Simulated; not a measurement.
# Amorphous HfO2: valence band and core levels, part 2 of 2

Wanted: XPS lines and valence band of amorphous HfO2, from a random start taken through short hot and cool dynamics. Spin–orbit coupling is left out of the bands throughout.

DFT, PBE, plane-wave PAW, scalar-relativistic; PAW set soft_1.

So far, gap on the k-mesh (eV): step 4 (dynamics at 1925 K) 2.84.

## (7) Valence states

First the ground state, then the DOS by atom and shell, which the cross sections turn into spectra.

input.yaml reads:

```yaml
crystal:
  lattice:
    - [8.3517684792, 0.0, 0.0]
    - [0.0, 8.3517684792, 0.0]
    - [0.0, 0.0, 8.3517684792]
  atoms:
    - { symbol: Hf, position: [0.4966655139, 0.5018346637, 0.3948318169] }
    - { symbol: Hf, position: [0.4456326622, 0.9846847638, 0.4969572744] }
    - { symbol: Hf, position: [0.8797816025, 0.4767339416, 0.8270548365] }
    - { symbol: Hf, position: [0.7765679075, 0.9854713144, 0.8771577252] }
    - { symbol: Hf, position: [0.7556206964, 0.7395053073, 0.5641499206] }
    - { symbol: Hf, position: [0.3975958168, 0.8510013714, 0.1022879375] }
    - { symbol: Hf, position: [1.1309640119, 0.4668051, 0.5305845299] }
    - { symbol: Hf, position: [0.1779825881, 0.8091460219, 0.7850972808] }
[... 30 atom lines left out ...]
    - { symbol: O, position: [0.3109901298, 1.3757572635, 0.6907110967] }
    - { symbol: O, position: [0.5257738469, 0.2026784242, 0.4677414449] }
    - { symbol: O, position: [1.0054599393, 0.979684431, 0.7852536114] }
    - { symbol: O, position: [1.0157899427, 0.2953952007, 0.6754310957] }
kpoints:
  mp_grid: { grid: [2, 2, 2] }
scf:
  occupations: { method: fermi_dirac, width: 0.03 }
  n_extra_bands: 29
hamiltonian:
  xc: pbe
  pseudopotentials: { kind: paw, paw: { folder: soft_1 } }
output:
  forces: true
  dos:
    projected:
      site_lists:
        Hf: [0, 1, 2, 3, 4, 5, 6, 7, 8, 9, 10, 11, 12, 13]
        O: [14, 15, 16, 17, 18, 19, 20, 21, 22, 23, 24, 25, 26, 27, 28, 29, 30, 31, 32, 33, 34, 35, 36, 37, 38, 39, 40, 41]
    de: 0.05
    e_range: [-30, 12]
    method: { smearing: { sigma: 0.15, scheme: gaussian } }
  write_density: true
  write_potential: true
  elf: true
  volumetric_format: npy
```

Launch:

```console
$ dft run input.yaml --threads 8 --pin off --max-ram 23552MiB --backend cpu --events-out ev --progress --plain --runs-dir out
```

Run time: 43 s. Hardware: 8 threads of Arm Neoverse V1, shared host; peak memory 5.5 GiB.

This step gave:

```yaml
gap_on_the_k_mesh: 3.887 eV
zero_of_energy: valence-band maximum
share_of_occupied_states_in_no_projected_shell: 0.0033 of the occupied states in the window
```

The DOS has structure finer than the step of the table below, so its rows give means over 1 eV, whole bins alone (the curve runs from -19.6 to 5.68 eV). Peaks (eV: height): total -16.0: 46.1, -10.4: 265, -1.2: 41.5; Hf 4f -10.4: 264; O 2p -1.1: 36.7; Hf 5d -16.1: 5.41, -3.7: 9.46, 5.4: 26.3; Hf 6s -17.3: 2.00, -4.4: 1.53, 4.8: 1.37.

* holds the states left over by the projection beside any projected weight of its own. DOS against E, zero at the valence-band maximum; means over each step; values in states/eV/cell:

```tsv
E (eV)	total	Hf 4f	O 2p	Hf 5d	Hf 6s	Hf 6p*	O 2s
-19	0	0	0	0	0	0	0
-18	0.844	0.00191	0.00388	0.0328	0.212	0.00997	0.581
-17	17.0	0.0609	0.0758	1.59	1.78	0.376	13.1
-16	35.7	0.201	0.103	3.98	0.837	0.951	29.5
-15	2.48	0.0205	0.00486	0.194	0.0471	0.0884	2.12
-14	0	0	0	0	0	0	0
-13	0	0	0	0	0	0	0
-12	0	0	0	0	0	0	0
-11	76.9	76.4	0.353	0.0350	0.0154	0.00729	0.0598
-10	119	118	0.577	0.0709	0.0325	0.0140	0.129
-9	0	0	0	0	0	0	0
-8	0	0	0	0	0	0	0
-7	0	0	0	0	0	0	0
-6	0	0	0	0	0	0	0
-5	8.19	0.0468	5.65	1.74	0.595	0.0760	0.0793
-4	32.7	0.150	23.1	7.68	1.08	0.436	0.259
-3	37.0	0.196	28.0	7.08	0.733	0.611	0.315
-2	35.8	0.220	29.8	4.34	0.463	0.661	0.351
-1	38.6	0.215	34.5	2.73	0.212	0.645	0.261
0	15.8	0.0654	14.7	0.686	0.0451	0.199	0.0760
1	0	0	0	0	0	0	0
2	0	0	0	0	0	0	0
3	0	0	0	1.1e-4	8.5e-5	7.4e-6	0
4	8.42	0.00525	0.898	6.47	0.582	0.245	0.218
5	28.7	0.0143	3.24	22.5	1.31	0.986	0.650
```

Sums over each group's atoms; a table of it gives point samples, which can step over narrow peaks. The DOS of the group by E, zero at the valence-band maximum; values in states/eV:

```tsv
E (eV)	Hf: Hf 4f	O: O 2p	Hf: Hf 5d	Hf: Hf 6s	O: O 2s
-18	0	1.9e-4	0.00169	0.0171	0.0394
-16	0.259	0.126	4.95	0.865	36.6
-14	0	0	0	0	0
-12	0	0	0	0	0
-10	92.0	0.457	0.0643	0.0305	0.126
-8	0	0	0	0	0
-6	0	0	0	0	0
-4	0.153	24.1	8.24	1.03	0.266
-2	0.222	30.1	4.29	0.467	0.380
0	0.0476	11.9	0.486	0.0309	0.0592
2	0	0	0	0	0
4	0.00456	0.766	5.54	0.555	0.209
```

This run's widths, added to any smearing of the DOS itself: Gaussian 0.6 eV, Lorentzian 0.05 eV plus 0.03 an eV of depth. Table of intensity by binding energy, zero at the valence-band maximum; values in % of the maximum within 13 eV:

```tsv
binding energy (eV)	21.2 eV	40.8 eV	150 eV	1486.7 eV	9251.7 eV
-1	1.10	1.11	0.153	0.0667	0.128
0	40.7	41.8	3.66	0.261	1.10
1	98.9	99.5	8.57	0.696	3.85
2	92.3	89.2	7.56	0.879	5.83
3	96.0	87.5	7.11	1.15	8.71
4	82.9	72.9	5.81	1.17	9.29
5	21.2	19.0	1.75	0.520	2.92
6	1.54	1.52	0.511	0.409	0.591
7	0.649	0.803	0.719	0.666	0.766
8	0.377	0.748	1.40	1.36	1.44
9	0.250	1.47	4.60	4.56	4.65
10	-	16.8	65.0	64.9	65.0
11	-	11.2	43.4	43.4	43.4
12	-	1.23	3.60	3.53	3.74
13	-	0.816	1.36	1.23	1.60
14	-	1.22	1.01	0.724	1.56
15	-	5.43	2.51	1.03	5.34
16	-	25.2	10.2	3.39	23.8
17	-	13.7	5.59	1.89	14.1
18	-	2.56	1.15	0.451	2.86
19	-	0.742	0.380	0.189	0.806
```

Maxima picked by a test of local sharpness, so broad peaks and shoulders can be missing; peaks within 0.45 eV of a curve's cut are left out. Valence peaks, by row:

```tsv
photon energy (eV)	binding energy (eV)	height (% of the maximum within 13 eV)	main shell	its share (%)
21.2	3.044	96.1	O 2p	74.32
21.2	1.194	100	O 2p	88.96
40.8	16.14	25.98	O 2s	79.64
40.8	10.39	25.64	Hf 4f	90.02
40.8	2.794	87.88	O 2p	88.16
40.8	1.144	100	O 2p	94.9
150	16.14	10.46	O 2s	96.03
150	10.39	100	Hf 4f	99.7
1487	10.39	100	Hf 4f	99.95
9252	16.19	24.62	O 2s	79.91
9252	10.39	100	Hf 4f	99.59
9252	3.694	9.813	Hf 5d	80.2
```

Shapes are the site's partial DOS without matrix elements, which overweights lines from ligand s bands. Intensity against emission energy less the core level's binding energy, zero at the valence-band maximum; read off at these points; values in % of the unpolarised maximum:

```tsv
emission energy less the core level's binding energy (eV)	Hf L-beta5	O K	O K, E along x	O K, E along y	O K, E along z
-19.0	15.4	0.0659	0.0652	0.0663	0.0663
-18.0	21.2	0.101	0.0975	0.103	0.102
-17.0	27.0	0.256	0.244	0.264	0.261
-16.0	29.1	0.326	0.312	0.311	0.355
-15.0	25.9	0.148	0.148	0.144	0.150
-14.0	21.0	0.139	0.138	0.138	0.139
-13.0	17.5	0.171	0.172	0.171	0.171
-12.0	16.0	0.256	0.259	0.256	0.254
-11.0	16.2	1.01	1.04	1.00	0.995
-10.0	17.9	1.63	1.69	1.62	1.60
-9.0	21.2	0.493	0.495	0.495	0.489
-8.0	27.2	0.597	0.595	0.602	0.593
-7.0	37.1	0.948	0.943	0.959	0.943
-6.0	53.0	2.02	2.00	2.05	2.01
-5.0	74.3	16.6	15.9	17.1	16.7
-4.0	93.7	64.7	64.6	67.0	62.6
-3.0	99.8	80.6	80.9	80.5	80.3
-2.0	90.7	86.2	86.7	86.0	85.8
-1.0	72.8	99.1	93.2	102	102
-0.5	62.9	90.9	98.1	86.6	88.0
0.0	53.3	41.7	45.5	36.1	43.4
1.0	37.2	2.29	2.36	2.21	2.31
```

Shapes are the site's partial DOS without matrix elements, which overweights lines from ligand s bands. Emission peaks, by row:

```tsv
line	energy (eV)	height (%)
Hf L-beta5	-16.14	29.18
Hf L-beta5	-3.144	100
O K	-2.544	82.62
O K	-1.144	100
O K, E along x	-2.594	81.97
O K, E along x	-1.194	93.83
O K, E along x	-0.5437	98.66
O K, E along y	-2.544	83.31
O K, E along y	-1.144	103.5
O K, E along z	-1.144	102.8
```

Electrostatic potential energy in the ac plane at fractional y = 0.976, with atoms of Hf and O within 0.2 Å of it. With pseudopotentials it is smooth inside the atoms' cores, unlike the true potential.

Ten even steps from '0' (-26 eV) to '9' (16 eV), each cell a mean:
```
99994002899986564213689
99996115999999851111479
78998779999999841331378
13888899999999851121462
00688899999999874113650
02788877999999987667871
58998611599999977888997
99999600488889611599999
99999833565678300289999
99999987521257400499999
99999986212126765899999
99999986124216899999999
98899987311136899999999
77789976632367899999998
33478611476778999999986
00147300288889999999862
12037400389999999999851
11147855788899999999861
11368998777899999999874
65678988767899999999877
88899987666873379998558
99999767777840039988779
99996104888940047767899
```
Columns run along a (8.4 Å; values clipped at the 3rd and 97th percentile), rows up along c (8.4 Å). Atoms in or near the plane, at fractional coordinates: Hf at (0.45, 0.50), Hf at (0.78, 0.88), O at (0.69, 0.61), O at (0.25, 0.97), O at (0.30, 0.31), O at (0.01, 0.79).

ELF in the ac plane at fractional y = 0.976, with atoms of Hf and O within 0.2 Å of it. It is the smooth field of the valence electrons, not physical close to the nuclei.

Values, 12 rows by 16 columns, each cell a mean:
```
0.15 0.09 0.52 0.74 0.61 0.76 0.30 0.13 0.58 0.70 0.46 0.45 0.69 0.55 0.17 0.15
0.72 0.50 0.19 0.45 0.51 0.33 0.10 0.03 0.13 0.15 0.19 0.74 0.85 0.78 0.32 0.65
0.53 0.74 0.22 0.16 0.38 0.41 0.27 0.07 0.02 0.09 0.15 0.33 0.49 0.34 0.44 0.74
0.76 0.53 0.14 0.59 0.78 0.78 0.67 0.19 0.09 0.50 0.73 0.69 0.45 0.11 0.33 0.73
0.21 0.09 0.13 0.62 0.77 0.66 0.38 0.34 0.21 0.58 0.69 0.56 0.76 0.28 0.04 0.14
0.02 0.01 0.04 0.19 0.27 0.29 0.72 0.83 0.63 0.28 0.68 0.73 0.54 0.12 0.03 0.03
0.05 0.02 0.05 0.22 0.30 0.28 0.66 0.80 0.64 0.13 0.14 0.19 0.06 0.04 0.08 0.09
0.38 0.35 0.15 0.65 0.74 0.69 0.41 0.23 0.14 0.03 0.02 0.01 0.02 0.05 0.08 0.15
0.84 0.79 0.34 0.62 0.64 0.67 0.67 0.23 0.04 0.03 0.02 0.01 0.02 0.04 0.08 0.53
0.66 0.70 0.26 0.25 0.52 0.47 0.22 0.07 0.18 0.39 0.30 0.05 0.08 0.36 0.35 0.35
0.21 0.09 0.09 0.25 0.25 0.11 0.15 0.12 0.59 0.78 0.75 0.33 0.15 0.69 0.80 0.63
0.20 0.07 0.49 0.77 0.74 0.54 0.14 0.20 0.76 0.68 0.77 0.45 0.12 0.41 0.67 0.59
```
Columns run along a (8.4 Å), rows up along c (8.4 Å). Atoms in or near the plane, at fractional coordinates: Hf at (0.45, 0.50), Hf at (0.78, 0.88), O at (0.69, 0.61), O at (0.25, 0.97), O at (0.30, 0.31), O at (0.01, 0.79).

Valence density in the ac plane at fractional y = 0.976, with atoms of Hf and O within 0.2 Å of it. It is the smooth field of the valence electrons, not physical close to the nuclei.

Values in e/Å³, 12 rows by 16 columns, each cell a mean:
```
 0  0  0  3  5  1  0  0  0  1  1  3 10  4  0  0
 2  1  0  1  1  0  0  0  0  0  0  8 35 13  1  1
 6  2  0  0  0  0  0  0  0  0  0  1  3  1  1  4
 1  0  0  1  3  3  1  0  0  0  1  1  1  0  0  1
 0  0  0  0  2  2  1  1  0  1  4  6  1  0  0  0
 0  0  0  0  0  1 13 28  5  1  1  1  0  0  0  0
 0  0  0  0  0  1  8 19  3  0  0  0  0  0  0  0
 1  1  0  1  3  3  1  1  0  0  0  0  0  0  0  0
19 13  1  1  5  4  1  0  0  0  0  0  0  0  0  2
 8  5  1  0  1  1  0  0  0  0  0  0  0  0  0  1
 0  0  0  0  0  0  0  0  1  2  1  0  0  1  1  1
 0  0  0  2  3  1  0  0  1  5  3  1  0  0  1  0
```
Columns run along a (8.4 Å), rows up along c (8.4 Å). Atoms in or near the plane, at fractional coordinates: Hf at (0.45, 0.50), Hf at (0.78, 0.88), O at (0.69, 0.61), O at (0.25, 0.97), O at (0.30, 0.31), O at (0.01, 0.79).

Recipe: projected DOS times atomic cross section and asymmetry factor (linear light, 10° from the polarisation), occupied states only, Fermi edge at 300 K, a Lorentzian width of 0.05 eV growing by 0.03 eV per eV of binding energy, and a resolution of 0.6 eV. Curves are cut 10 eV under the photon energy, above any shell that the free atom's threshold puts out of reach, or at the lower edge of the window: 9.2 eV at 21.2 eV, 19.6 eV at 40.8 eV, 19.6 eV at 150 eV, 19.6 eV at 1486.7 eV and 19.6 eV at 9251.7 eV. A star in tables and legends marks shells that hold the states left over by the projection (0.3 % of the filled ones), a stand-in for orbitals that the files don't project on. Matrix elements of the solid and inelastic losses aren't modelled, nor non-dipole terms, which matter above 3 keV.

How the area divides among the shells (%):

```tsv
shell	21.2 eV	40.8 eV	150 eV	1486.7 eV	9251.7 eV
Hf 6s	0.0	0.0	0.0	0.1	3.9
Hf 5d	19.2	9.4	0.3	2.2	14.3
Hf 4f	0.0	5.9	70.5	93.1	61.6
O 2s	0.0	8.4	11.2	4.1	19.3
O 2p	80.6	76.2	18.0	0.4	0.2
```

Cross sections used, in Mb an electron:

```tsv
shell	21.2 eV	40.8 eV	150 eV	1486.7 eV	9251.7 eV
Hf 6s	0.019	0.013	0.0051	2.0e-4	7.6e-6
Hf 5d	4.4	1.1	0.0071	1.0e-3	7.9e-6
Hf 4f	-	0.078	0.50	0.0073	6.5e-6
O 2s	-	0.40	0.15	9.4e-4	4.8e-6
O 2p	2.7	1.6	0.098	6.3e-5	5.3e-8
```

The largest force component on a free atom is 0.023 eV/Å, so the atoms are at rest for these settings too.

## (8) Z+1 stand-in on atom 1

System of this step: Hf13TaO28. The cell holds 42 atoms: 1 Ta, 13 Hf and 28 O. Its edges and angles: a = 8.352 Å, b = 8.352 Å, c = 8.352 Å, α = 90.0°, β = 90.0°, γ = 90.0°.

An atom with a screened core hole acts much like the next element, so total energies with that element on different sites give core-level shifts.

input.yaml, as its differences from that of step 7:

```diff
@@ -6,3 +6,3 @@
   atoms:
-    - { symbol: Hf, position: [0.4966655139, 0.5018346637, 0.3948318169] }
+    - { symbol: Ta, position: [0.4966655139, 0.5018346637, 0.3948318169] }
     - { symbol: Hf, position: [0.4456326622, 0.9846847638, 0.4969572744] }
@@ -52,3 +52,3 @@
   occupations: { method: fermi_dirac, width: 0.03 }
-  n_extra_bands: 29
+  n_extra_bands: 31
 hamiltonian:
@@ -58,13 +58 @@
   forces: true
-  dos:
-    projected:
-      site_lists:
-        Hf: [0, 1, 2, 3, 4, 5, 6, 7, 8, 9, 10, 11, 12, 13]
-        O: [14, 15, 16, 17, 18, 19, 20, 21, 22, 23, 24, 25, 26, 27, 28, 29, 30, 31, 32, 33, 34, 35, 36, 37, 38, 39, 40, 41]
-    de: 0.05
-    e_range: [-30, 12]
-    method: { smearing: { sigma: 0.15, scheme: gaussian } }
-  write_density: true
-  write_potential: true
-  elf: true
-  volumetric_format: npy
```

The job ended after 37 s (8 threads; peak memory 5.5 GiB; 4.5 min of CPU time).

This run has no spin polarisation although its electron count is odd.

Numbers from this step:

| Property | Result |
| --- | --- |
| free energy | -230272.3966 eV |
| energy at zero smearing | -230272.3727 eV |
| smearing term TS | 0.04788 eV |
| Fermi energy | 13.26 eV |

Forces of up to 1.39 eV/Å remain, so this geometry is not at rest at this level.

## (9) Z+1 stand-in on atom 2

System of this step: Hf13TaO28. The cell holds 42 atoms: 13 Hf, 1 Ta and 28 O. Its edges and angles: a = 8.352 Å, b = 8.352 Å, c = 8.352 Å, α = 90.0°, β = 90.0°, γ = 90.0°.

The same swap on atom 2.

input.yaml, as its differences from that of step 8:

```diff
@@ -6,4 +6,4 @@
   atoms:
-    - { symbol: Ta, position: [0.4966655139, 0.5018346637, 0.3948318169] }
-    - { symbol: Hf, position: [0.4456326622, 0.9846847638, 0.4969572744] }
+    - { symbol: Hf, position: [0.4966655139, 0.5018346637, 0.3948318169] }
+    - { symbol: Ta, position: [0.4456326622, 0.9846847638, 0.4969572744] }
     - { symbol: Hf, position: [0.8797816025, 0.4767339416, 0.8270548365] }
```

It took 40 s on 8 threads; peak memory 5.5 GiB.

This step gave:

```
free energy             : -230272.4442 eV
energy at zero smearing : -230272.4218 eV
smearing term TS        : 0.04482 eV
Fermi energy            : 13.36 eV
```

## (10) Z+1 stand-in on atom 3

System of this step: Hf13TaO28. The cell holds 42 atoms: 13 Hf, 1 Ta and 28 O. Cell: a = 8.352 Å, b = 8.352 Å, c = 8.352 Å, α = 90.0°, β = 90.0°, γ = 90.0°.

The same swap on atom 3.

input.yaml, as its differences from that of step 9:

```diff
@@ -7,4 +7,4 @@
     - { symbol: Hf, position: [0.4966655139, 0.5018346637, 0.3948318169] }
-    - { symbol: Ta, position: [0.4456326622, 0.9846847638, 0.4969572744] }
-    - { symbol: Hf, position: [0.8797816025, 0.4767339416, 0.8270548365] }
+    - { symbol: Hf, position: [0.4456326622, 0.9846847638, 0.4969572744] }
+    - { symbol: Ta, position: [0.8797816025, 0.4767339416, 0.8270548365] }
     - { symbol: Hf, position: [0.7765679075, 0.9854713144, 0.8771577252] }
```

It took 40 s on 8 threads; peak memory 5.5 GiB.

This step gave:

```yaml
free_energy: -230272.5174 eV
energy_at_zero_smearing: -230272.4968 eV
smearing_term_ts: 0.04125 eV
fermi_energy: 13.27 eV
```

## (11) Z+1 stand-in on atom 15

System of this step: Hf14O27F. The cell holds 42 atoms: 14 Hf, 1 F and 27 O. Cell: a = 8.352 Å, b = 8.352 Å, c = 8.352 Å, α = 90.0°, β = 90.0°, γ = 90.0°.

The same swap on atom 15.

input.yaml, as its differences from that of step 10:

```diff
@@ -8,3 +8,3 @@
     - { symbol: Hf, position: [0.4456326622, 0.9846847638, 0.4969572744] }
-    - { symbol: Ta, position: [0.8797816025, 0.4767339416, 0.8270548365] }
+    - { symbol: Hf, position: [0.8797816025, 0.4767339416, 0.8270548365] }
     - { symbol: Hf, position: [0.7765679075, 0.9854713144, 0.8771577252] }
@@ -20,3 +20,3 @@
     - { symbol: Hf, position: [0.1892927751, 0.1979094499, 0.82855831] }
-    - { symbol: O, position: [0.2826383997, 0.4076861279, 0.348072418] }
+    - { symbol: F, position: [0.2826383997, 0.4076861279, 0.348072418] }
     - { symbol: O, position: [0.7417223667, 1.2200696624, 0.7952146681] }
```

Wall time 54 s (8 threads); peak memory 5.6 GiB; 6.5 min of CPU time.

Numbers from this step:

```
free energy             : -236303.2553 eV
energy at zero smearing : -236303.2379 eV
smearing term TS        : 0.03471 eV
Fermi energy            : 13.79 eV
```

## (12) Z+1 stand-in on atom 16

System of this step: Hf14O27F. The cell holds 42 atoms: 14 Hf, 27 O and 1 F. Its edges and angles: a = 8.352 Å, b = 8.352 Å, c = 8.352 Å, α = 90.0°, β = 90.0°, γ = 90.0°.

The same swap on atom 16.

input.yaml, as its differences from that of step 11:

```diff
@@ -20,4 +20,4 @@
     - { symbol: Hf, position: [0.1892927751, 0.1979094499, 0.82855831] }
-    - { symbol: F, position: [0.2826383997, 0.4076861279, 0.348072418] }
-    - { symbol: O, position: [0.7417223667, 1.2200696624, 0.7952146681] }
+    - { symbol: O, position: [0.2826383997, 0.4076861279, 0.348072418] }
+    - { symbol: F, position: [0.7417223667, 1.2200696624, 0.7952146681] }
     - { symbol: O, position: [0.074056662, 0.608741346, 0.8870375876] }
```

Wall time 42 s (8 threads); peak memory 5.6 GiB; 5.3 min of CPU time.

Numbers from this step:

| Property | Result |
| --- | --- |
| free energy | -236303.7253 eV |
| energy at zero smearing | -236303.7099 eV |
| smearing term TS | 0.03088 eV |
| Fermi energy | 13.81 eV |

## (13) Z+1 stand-in on atom 17

System of this step: Hf14O27F. The cell holds 42 atoms: 14 Hf, 27 O and 1 F. Its edges and angles: a = 8.352 Å, b = 8.352 Å, c = 8.352 Å, α = 90.0°, β = 90.0°, γ = 90.0°.

The same swap on atom 17.

input.yaml, as its differences from that of step 12:

```diff
@@ -21,4 +21,4 @@
     - { symbol: O, position: [0.2826383997, 0.4076861279, 0.348072418] }
-    - { symbol: F, position: [0.7417223667, 1.2200696624, 0.7952146681] }
-    - { symbol: O, position: [0.074056662, 0.608741346, 0.8870375876] }
+    - { symbol: O, position: [0.7417223667, 1.2200696624, 0.7952146681] }
+    - { symbol: F, position: [0.074056662, 0.608741346, 0.8870375876] }
     - { symbol: O, position: [0.7748582149, 0.7388352767, 0.8074808777] }
```

Wall time 38 s (8 threads); peak memory 5.7 GiB.

This step gave:

```
free energy             : -236303.4787 eV
energy at zero smearing : -236303.4652 eV
smearing term TS        : 0.02705 eV
Fermi energy            : 13.79 eV
```

## (14) Shifts from the Z+1 runs

An atom with a screened core hole acts like the next element, so the difference of two such total energies is the shift between the two sites; positive is more bound. Shifts count from the last listed atom of each element.

```tsv
atom	region	replaced by	shell meant	free energy (eV)	shift (eV)
Hf1	-	Ta	4f	-230272.397	+0.12
Hf2	-	Ta	4f	-230272.444	+0.07
Hf3	-	Ta	4f	-230272.517	+0.00
O15	-	F	1s	-236303.255	+0.22
O16	-	F	1s	-236303.725	-0.25
O17	-	F	1s	-236303.479	+0.00
```

The stand-in's nearest image is 8.4 Å away. The method gives no absolute levels and the same shift for every shell of an atom.

## (15) Results

```yaml
strongest_listed_peak_within_13_ev_of_the_zero_at_1486p7_ev: 10.4 eV binding, mostly Hf 4f
strongest_listed_peak_within_13_ev_of_the_zero_at_21p2_ev: 1.2 eV binding, mostly O 2p
hf_5d_centre_of_the_filled_part: -5.55 eV (2.2 states an atom)
hf_4f_centre_of_the_filled_part: -10.39 eV (14.0 states an atom)
spread_of_the_hf_level_over_the_listed_sites: 0.12 eV
spread_of_the_o_level_over_the_listed_sites: 0.47 eV
```

Over the listed sites the core levels spread as follows: Hf 0.12 eV and O 0.47 eV. Among the sites run, the most bound O 1s level is that of O15, bonded to 3 Hf; the least bound, 0.47 eV shallower, that of O16, bonded to 3 Hf. At 21.2 eV the valence spectrum has its highest listed peaks within 8.75 eV at 1.2 eV (O 2p) and 3.0 eV (O 2p). At 1486.7 eV the valence spectrum has its highest listed peak within 13 eV at 10.4 eV (Hf 4f). The shell named is the one with most of the intensity, cross sections included, not always the one with most states there. In the main run, from 1486.7 eV towards hard X-rays the O 2s share grows by 15 points, as its cross section falls more slowly with photon energy than those of the shells it gains on. Semilocal functionals put filled localised shells such as Hf 4f too near the top of the filled states. The spectra rest on a 2×2×2 mesh, so closely spaced maxima can be ripples of the mesh. Spin–orbit coupling is left out, which matters for the heavy atoms here. The dynamics last under a picosecond in a cell of a few dozen atoms, so the model holds more coordination defects than a real glass, and only a few sites got holes.

[Logs are printed without paths, hosts, clocks, repeated set-up lines and the standing remarks that a program may print on its own settings, such as how far it seeks lower states.]

[Hosts, paths, dates, database ids (printed as entryN), source tags and the programs' standing remarks are cut or masked in the printed files.]

[Maps of the electrostatic potential energy from the program leave out the sawtooth potential of an applied field or a dipole correction, so their vacuum need not be flat; work functions include it.]
